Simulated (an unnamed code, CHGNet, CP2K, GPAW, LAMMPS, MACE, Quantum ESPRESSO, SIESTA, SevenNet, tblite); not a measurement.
# CP2K runs on glassy 69SiO2-19Al2O3-6SrO-6Li2O (mol %) (106 atoms), part 2 of 3

How do the settings of CP2K change the result for glassy 69SiO2-19Al2O3-6SrO-6Li2O (mol %) (106 atoms)? A plane-wave run serves as the yardstick.

Program: CP2K 2026.2; the method stands at each step. Banners, paths, timers and routine set-up lines are dropped from the logs unmarked, and long logs keep their key lines alone; longer cuts are marked.

So far. Step 2 (PBE, DZVP-MOLOPT-SR, 800/50 Ry, OT DIIS): Forces lie 6.3 % from the reference's. Step 3 (PBE, SZV-MOLOPT-SR, 800/50 Ry, TRS4 filter 1e-06, SCF …): Against the first run (6.3 %), the force difference from the reference is 79 % (5 SCF steps against 34).

## 4. PBE, SZV-MOLOPT-SR, 800/50 Ry, TRS4 filter 1e-03, SCF 1e-04

Method: Kohn-Sham DFT, PBE, GTH-PBE pseudopotentials, Gaussian and plane waves, SZV-MOLOPT-SR-GTH, linear-scaling purification of the density matrix.

input.inp

```
&GLOBAL
  PROJECT cell
  RUN_TYPE ENERGY_FORCE
  PRINT_LEVEL LOW
&END GLOBAL
&FORCE_EVAL
  METHOD QS
  STRESS_TENSOR ANALYTICAL
  &DFT
    BASIS_SET_FILE_NAME BASIS_MOLOPT
    POTENTIAL_FILE_NAME GTH_POTENTIALS
    &MGRID
      CUTOFF 800
      REL_CUTOFF 50
      NGRIDS 5
    &END MGRID
    &QS
      EPS_DEFAULT 1.0E-10
      LS_SCF T
    &END QS
    &LS_SCF
      PURIFICATION_METHOD TRS4
      EPS_FILTER 1.0E-03
      EPS_SCF 1.0E-04
      MAX_SCF 60
      S_PRECONDITIONER ATOMIC
      MIXING_FRACTION 0.45
      REPORT_ALL_SPARSITIES F
    &END LS_SCF
    &XC
      &XC_FUNCTIONAL PBE
      &END XC_FUNCTIONAL
    &END XC
    &PRINT
      &MULLIKEN ON
      &END MULLIKEN
    &END PRINT
  &END DFT
  &SUBSYS
    &CELL
      A 10.59320 0.00000 0.00000
      B 0.00000 10.59320 0.00000
      C 0.00000 0.00000 10.59320
    &END CELL
    &COORD
[... 106 atom lines left out: the same atoms as in the first run ...]
    &END COORD
    &KIND Si
      BASIS_SET SZV-MOLOPT-SR-GTH-q4
      POTENTIAL GTH-PBE-q4
    &END KIND
    &KIND Al
      BASIS_SET SZV-MOLOPT-SR-GTH-q3
      POTENTIAL GTH-PBE-q3
    &END KIND
    &KIND Sr
      BASIS_SET SZV-MOLOPT-SR-GTH-q10
      POTENTIAL GTH-PBE-q10
    &END KIND
    &KIND Li
      BASIS_SET SZV-MOLOPT-SR-GTH-q3
      POTENTIAL GTH-PBE-q3
    &END KIND
    &KIND O
      BASIS_SET SZV-MOLOPT-SR-GTH-q6
      POTENTIAL GTH-PBE-q6
    &END KIND
  &END SUBSYS
  &PRINT
    &FORCES ON
    &END FORCES
    &STRESS_TENSOR ON
    &END STRESS_TENSOR
  &END PRINT
&END FORCE_EVAL
```

Command:

```bash
> OMP_NUM_THREADS=2 cp2k.psmp -i input.inp > output.txt
```

Numbers of over 12 decimals in the logs are rounded to 6 here.

What it wrote:

```text
CP2K| version string:                                       CP2K version 2026.2
 CP2K| Input file name                                                 input.inp
 GLOBAL| Basis set file name                                        BASIS_MOLOPT
 GLOBAL| Potential file name                                      GTH_POTENTIALS
[... lines left out ...]
 Re-scaling the density matrix to get the right number of electrons
[... lines left out ...]
 SCF run converged in     5 steps.
[... lines left out ...]
 ENERGY| Total FORCE_EVAL ( QS ) energy [hartree]          -1258.593546
[... lines left out ...]
 FORCES|      1 -2.08496880E-02  5.36282837E-02 -7.14397394E-03   5.79805025E-02
 FORCES|      2  5.11514605E-02 -8.42403907E-03  1.26674245E-02   5.33657193E-02
 FORCES|      3  3.31050626E-03 -1.50238107E-02  2.12239921E-02   2.62132062E-02
[...]
FORCES|    105 -1.30661605E-02  1.12899239E-02 -1.84516883E-02   2.52715597E-02
 FORCES|    106 -1.65689177E-02 -4.62755266E-02  1.24924473E-02   5.07150336E-02
 FORCES| Sum    -1.96209498E-03 -1.65216712E-03  1.68070827E-03
 FORCES| Total atomic force                                       3.06663548E-03
 STRESS| Analytical stress tensor [bar]
 STRESS|                        x                   y                   z
 STRESS|      x        3.09960483235E+05   1.01554236090E+04   2.06009439596E+04
 STRESS|      y        1.01554236090E+04   3.49124455484E+05  -3.26178271058E+04
 STRESS|      z        2.06009439596E+04  -3.26178271058E+04   3.07990696620E+05
 STRESS| 1/3 Trace                                             3.22358545113E+05
```

Hardware: 2 threads of Arm Neoverse V1, shared host.

Numbers from this run, and their distance from the reference:

```
r.m.s. force component                          : 2.068 eV/Å
r.m.s. difference of force components           : 1080 meV/Å
longest difference of force vectors             : 3805 meV/Å
force difference over r.m.s. force              : 80.15 %
slope of forces against the reference's         : 1.357
correlation of force components                 : 0.884
pressure                                        : 32.24 GPa
pressure difference                             : 25.48 GPa
energy less the same-level run's                : 62.46 meV/atom
r.m.s. force difference from the same-level run : 90.27 meV/Å
```

This is a coarse setting, run to see what it loses.

Against the first run (6.3 %), the force difference from the reference is 80 % (5 SCF steps against 34).

## 5. PBE, SZV-MOLOPT-SR, 800/50 Ry, TRS4 filter 1e-05, SCF 1e-06

Method: Kohn-Sham DFT, PBE, GTH-PBE pseudopotentials, Gaussian and plane waves, SZV-MOLOPT-SR-GTH, linear-scaling purification of the density matrix.

input.inp: that of step 4 with these lines changed.

```diff
@@ -22,4 +22,4 @@
       PURIFICATION_METHOD TRS4
-      EPS_FILTER 1.0E-03
-      EPS_SCF 1.0E-04
+      EPS_FILTER 1.0E-05
+      EPS_SCF 1.0E-06
       MAX_SCF 60
@@ -45,2 +45,3 @@
     &COORD
+      SCALED
 [... 106 atom lines left out: the same atoms as in the first run ...]
```

What it wrote:

```text
CP2K| version string:                                       CP2K version 2026.2
 CP2K| Input file name                                                 input.inp
 GLOBAL| Basis set file name                                        BASIS_MOLOPT
 GLOBAL| Potential file name                                      GTH_POTENTIALS
 GLOBAL| Run type                                                   ENERGY_FORCE
 GLOBAL| Total number of message passing processes                             1
 GLOBAL| Number of threads for this process                                    2
[... lines left out ...]
 Re-scaling the density matrix to get the right number of electrons
[... lines left out ...]
 SCF run converged in     5 steps.
[... lines left out ...]
     106     O        5          6.825670                             -0.825670
 # Total charge                            552.000496                 -0.000496
 !-----------------------------------------------------------------------------!
 ENERGY| Total FORCE_EVAL ( QS ) energy [hartree]          -1258.836625
 FORCES| Atomic forces [hartree/bohr]
 FORCES|   Atom     x               y               z               |f|
 FORCES|      1 -1.88894949E-02  5.46929191E-02 -9.90711649E-03   5.87050200E-02
 FORCES|      2  4.99085633E-02 -9.03098106E-03  1.05959749E-02   5.18140714E-02
 FORCES|      3  6.20407174E-03 -1.06840164E-02  2.51491309E-02   2.80199482E-02
[...]
FORCES|    105 -1.48309241E-02  1.27344991E-02 -2.20167010E-02   2.94424676E-02
 FORCES|    106 -1.77964260E-02 -4.56109577E-02  1.25002586E-02   5.05304730E-02
 FORCES| Sum    -1.97160160E-03 -1.64007621E-03  1.67415762E-03
 FORCES| Total atomic force                                       3.06265678E-03
 STRESS| Analytical stress tensor [bar]
 STRESS|                        x                   y                   z
 STRESS|      x        2.93752071806E+05   1.07510646963E+04   2.09872082805E+04
 STRESS|      y        1.07510646963E+04   3.33120180892E+05  -3.28985704904E+04
 STRESS|      z        2.09872082805E+04  -3.28985704904E+04   2.91308122000E+05
 STRESS| 1/3 Trace                                             3.06060124900E+05
```

Numbers from this run, and their distance from the reference:

- r.m.s. force component: 2.077 eV/Å
- r.m.s. difference of force components: 1069 meV/Å
- longest difference of force vectors: 3854 meV/Å
- force difference over r.m.s. force: 79.34 %
- slope of forces against the reference's: 1.374
- correlation of force components: 0.891
- pressure: 30.61 GPa
- pressure difference: 23.85 GPa
- energy less the same-level run's: 0.0634 meV/atom
- r.m.s. force difference from the same-level run: 10.32 meV/Å

This is a coarse setting, run to see what it loses.

Against the first run (6.3 %), the force difference from the reference is 79 % (5 SCF steps against 34).

## 6. PBE, SZV-MOLOPT-SR, 800/50 Ry, OT DIIS

Method: Kohn-Sham DFT, PBE, GTH-PBE pseudopotentials, Gaussian and plane waves, SZV-MOLOPT-SR-GTH, orbital transformation.

input.inp: that of step 5 with these lines changed.

```diff
@@ -17,14 +17,22 @@
     &QS
-      EPS_DEFAULT 1.0E-10
-      LS_SCF T
+      EPS_DEFAULT 1.0E-12
     &END QS
-    &LS_SCF
-      PURIFICATION_METHOD TRS4
-      EPS_FILTER 1.0E-05
+    &SCF
+      SCF_GUESS ATOMIC
       EPS_SCF 1.0E-06
-      MAX_SCF 60
-      S_PRECONDITIONER ATOMIC
-      MIXING_FRACTION 0.45
-      REPORT_ALL_SPARSITIES F
-    &END LS_SCF
+      MAX_SCF 30
+      &OT
+        MINIMIZER DIIS
+        PRECONDITIONER FULL_ALL
+        ENERGY_GAP 0.001
+      &END OT
+      &OUTER_SCF
+        EPS_SCF 1.0E-06
+        MAX_SCF 8
+      &END OUTER_SCF
+      &PRINT
+        &RESTART OFF
+        &END RESTART
+      &END PRINT
+    &END SCF
     &XC
@@ -36,2 +44,10 @@
       &END MULLIKEN
+      &HIRSHFELD ON
+        SHAPE_FUNCTION DENSITY
+      &END HIRSHFELD
+      &MO_CUBES
+        NHOMO 1
+        NLUMO 4
+        WRITE_CUBE F
+      &END MO_CUBES
     &END PRINT
```

What it wrote:

```text
CP2K| version string:                                       CP2K version 2026.2
 CP2K| Input file name                                                 input.inp
 GLOBAL| Basis set file name                                        BASIS_MOLOPT
 GLOBAL| Potential file name                                      GTH_POTENTIALS
 GLOBAL| Run type                                                   ENERGY_FORCE
 GLOBAL| Total number of message passing processes                             1
 GLOBAL| Number of threads for this process                                    2
[... lines left out ...]
 Number of electrons:                                                        552
[... lines left out ...]
  Step     Update method    Convergence         Total energy    Change
[... lines left out ...]
  Total energy:                                             -1258.832968
[... lines left out ...]
  Step     Update method    Convergence         Total energy    Change
[... lines left out ...]
  *** SCF run converged in     6 steps ***
[... lines left out ...]
  Total energy:                                             -1258.836872
[... lines left out ...]
  outer SCF loop converged in   2 iterations or   36 steps
[... lines left out ...]
 Fermi Energy [eV] :    6.782841
  Using OT eigensolver for additional unoccupied orbitals spin            1
  Lowest Eigenvalues of the unoccupied subspace spin            1
 OT| Eigensolver reached convergence in 81 iterations
       0.33545347      0.39792425      0.40831029      0.41147756
 HOMO - LUMO gap [eV] :    2.345312
 ENERGY| Total FORCE_EVAL ( QS ) energy [hartree]          -1258.836872
 FORCES| Atomic forces [hartree/bohr]
 FORCES|   Atom     x               y               z               |f|
 FORCES|      1 -1.89220264E-02  5.45535016E-02 -9.81099723E-03   5.85694740E-02
 FORCES|      2  4.99631307E-02 -9.05486185E-03  1.03206759E-02   5.18152613E-02
 FORCES|      3  6.37656374E-03 -1.05925101E-02  2.52659530E-02   2.81288147E-02
[...]
FORCES|    105 -1.46824251E-02  1.25994786E-02 -2.17895482E-02   2.91394042E-02
 FORCES|    106 -1.77678119E-02 -4.55620964E-02  1.25062170E-02   5.04777697E-02
 FORCES| Sum    -1.97302159E-03 -1.63661774E-03  1.67363277E-03
 FORCES| Total atomic force                                       3.06143405E-03
 STRESS| Analytical stress tensor [bar]
 STRESS|                        x                   y                   z
 STRESS|      x        2.93021810779E+05   1.07587213182E+04   2.09087811537E+04
 STRESS|      y        1.07587213182E+04   3.32377593337E+05  -3.27778996194E+04
 STRESS|      z        2.09087811537E+04  -3.27778996194E+04   2.90616811703E+05
 STRESS| 1/3 Trace                                             3.05338738606E+05
```

Compared with the plane-wave run:

```yaml
r_m_s_force_component: 2.07 eV/Å
r_m_s_difference_of_force_components: 1062 meV/Å
longest_difference_of_force_vectors: 3826 meV/Å
force_difference_over_r_m_s_force: 78.82 %
slope_of_forces_against_the_reference_s: 1.37
correlation_of_force_components: 0.8915
spacing_of_highest_filled_and_lowest_empty_level: 2.345 eV
gap_difference: -0.9334 eV
pressure: 30.53 GPa
pressure_difference: 23.78 GPa
```

This is a coarse setting, run to see what it loses.

Against the first run (6.3 %), the force difference from the reference is 79 %, with 418 basis functions against 1352: the smaller basis costs accuracy.

## 7. PBE, DZVP-MOLOPT-SR, 1120/50 Ry, OT DIIS

Method: Kohn-Sham DFT, PBE, GTH-PBE pseudopotentials, Gaussian and plane waves, DZVP-MOLOPT-SR-GTH, orbital transformation.

input.inp: that of step 6 with these lines changed.

```diff
@@ -12,3 +12,3 @@
     &MGRID
-      CUTOFF 800
+      CUTOFF 1120
       REL_CUTOFF 50
@@ -65,3 +65,3 @@
     &KIND Si
-      BASIS_SET SZV-MOLOPT-SR-GTH-q4
+      BASIS_SET DZVP-MOLOPT-SR-GTH-q4
       POTENTIAL GTH-PBE-q4
@@ -69,3 +69,3 @@
     &KIND Al
-      BASIS_SET SZV-MOLOPT-SR-GTH-q3
+      BASIS_SET DZVP-MOLOPT-SR-GTH-q3
       POTENTIAL GTH-PBE-q3
@@ -73,3 +73,3 @@
     &KIND Sr
-      BASIS_SET SZV-MOLOPT-SR-GTH-q10
+      BASIS_SET DZVP-MOLOPT-SR-GTH-q10
       POTENTIAL GTH-PBE-q10
@@ -77,3 +77,3 @@
     &KIND Li
-      BASIS_SET SZV-MOLOPT-SR-GTH-q3
+      BASIS_SET DZVP-MOLOPT-SR-GTH-q3
       POTENTIAL GTH-PBE-q3
@@ -81,3 +81,3 @@
     &KIND O
-      BASIS_SET SZV-MOLOPT-SR-GTH-q6
+      BASIS_SET DZVP-MOLOPT-SR-GTH-q6
       POTENTIAL GTH-PBE-q6
```

Command:

```bash
> OMP_NUM_THREADS=1 mpirun -np 4 cp2k.psmp -i input.inp > output.txt
```

What it wrote:

```text
CP2K| version string:                                       CP2K version 2026.2
 CP2K| Input file name                                                 input.inp
 GLOBAL| Basis set file name                                        BASIS_MOLOPT
 GLOBAL| Potential file name                                      GTH_POTENTIALS
 GLOBAL| Run type                                                   ENERGY_FORCE
 GLOBAL| Total number of message passing processes                             4
 GLOBAL| Number of threads for this process                                    1
 TOTAL NUMBERS AND MAXIMUM NUMBERS
  Total number of            - Atomic kinds:                                   5
                             - Atoms:                                        106
[... lines left out ...]
 Number of electrons:                                                        552
[... lines left out ...]
  Step     Update method    Convergence         Total energy    Change
[... lines left out ...]
  Total energy:                                             -1266.322774
[... lines left out ...]
  Step     Update method    Convergence         Total energy    Change
[... lines left out ...]
  *** SCF run converged in     4 steps ***
[... lines left out ...]
  Total energy:                                             -1266.323133
[... lines left out ...]
  outer SCF loop converged in   2 iterations or   34 steps
[... lines left out ...]
  Total Charge                                                            0.000
 !-----------------------------------------------------------------------------!
  Eigenvalues of the occupied subspace spin            1
      -1.49312572     -1.46855412     -1.46560334     -1.44159395
      -1.12677548     -1.07841498     -0.63188852     -0.61684048
      -0.61477219     -0.59939862     -0.59488074     -0.59060064
[...]
0.15265889      0.15363871      0.16745826      0.16920182
 Fermi Energy [eV] :    4.604216
  Using OT eigensolver for additional unoccupied orbitals spin            1
  Lowest Eigenvalues of the unoccupied subspace spin            1
 OT| Eigensolver reached convergence in 277 iterations
       0.28524163      0.32375524      0.33150311      0.33581258
 HOMO - LUMO gap [eV] :    3.157604
 ENERGY| Total FORCE_EVAL ( QS ) energy [hartree]          -1266.323133
 FORCES| Atomic forces [hartree/bohr]
 FORCES|   Atom     x               y               z               |f|
 FORCES|      1  1.27907406E-02  2.43659013E-02 -1.97207901E-02   3.38557196E-02
 FORCES|      2  5.10752565E-02  2.15723496E-02  8.40820415E-03   5.60780349E-02
 FORCES|      3  1.82960163E-02  1.86061177E-02  2.45754140E-02   3.58452619E-02
[...]
FORCES|    105  2.08760220E-02  3.17379717E-03 -1.36853791E-02   2.51628871E-02
 FORCES|    106 -1.12247576E-02 -2.94365299E-02  1.26496235E-02   3.39487474E-02
 FORCES| Sum    -1.20833513E-05  3.97890779E-05  2.98123980E-04
 FORCES| Total atomic force                                       3.01010108E-04
 STRESS| Analytical stress tensor [bar]
 STRESS|                        x                   y                   z
 STRESS|      x        5.62586612910E+04   2.12703215712E+04   2.15452250472E+04
 STRESS|      y        2.12703215712E+04   8.92066322706E+04  -2.15563036882E+04
 STRESS|      z        2.15452250472E+04  -2.15563036882E+04   5.78641906438E+04
 STRESS| 1/3 Trace                                             6.77764947351E+04
```

Numbers from this run, and their distance from the reference:

```
r.m.s. force component                           : 1.364 eV/Å
r.m.s. difference of force components            : 84.78 meV/Å
longest difference of force vectors              : 331.1 meV/Å
force difference over r.m.s. force               : 6.292 %
slope of forces against the reference's          : 1.01
correlation of force components                  : 0.9981
gap (highest filled to lowest empty level) : 3.158 eV
gap difference                                   : -0.1211 eV
pressure                                         : 6.778 GPa
pressure difference                              : 0.0241 GPa
energy less the same-level run's                 : -0.007 meV/atom
r.m.s. force difference from the same-level run  : 5.235 meV/Å
```

Against the first run (6.3 %), the force difference from the reference is 6.3 %: the change moves forces by 5.2 meV/Å r.m.s., so most of the difference comes from elsewhere.

(Part 2 of 3 ends here.)

[Also dropped from logs without a mark: logging warnings of Python, and SIESTA's first energy breakdown and zero terms.]

[Logs are printed without paths, hosts, clocks, repeated set-up lines and the standing remarks that a program may print on its own settings, such as how far it seeks lower states.]

[Hosts, paths, dates, database ids (printed as entryN), source tags and the programs' standing remarks are cut or masked in the printed files.]

[This study's Quantum ESPRESSO runs used version 7.5.]
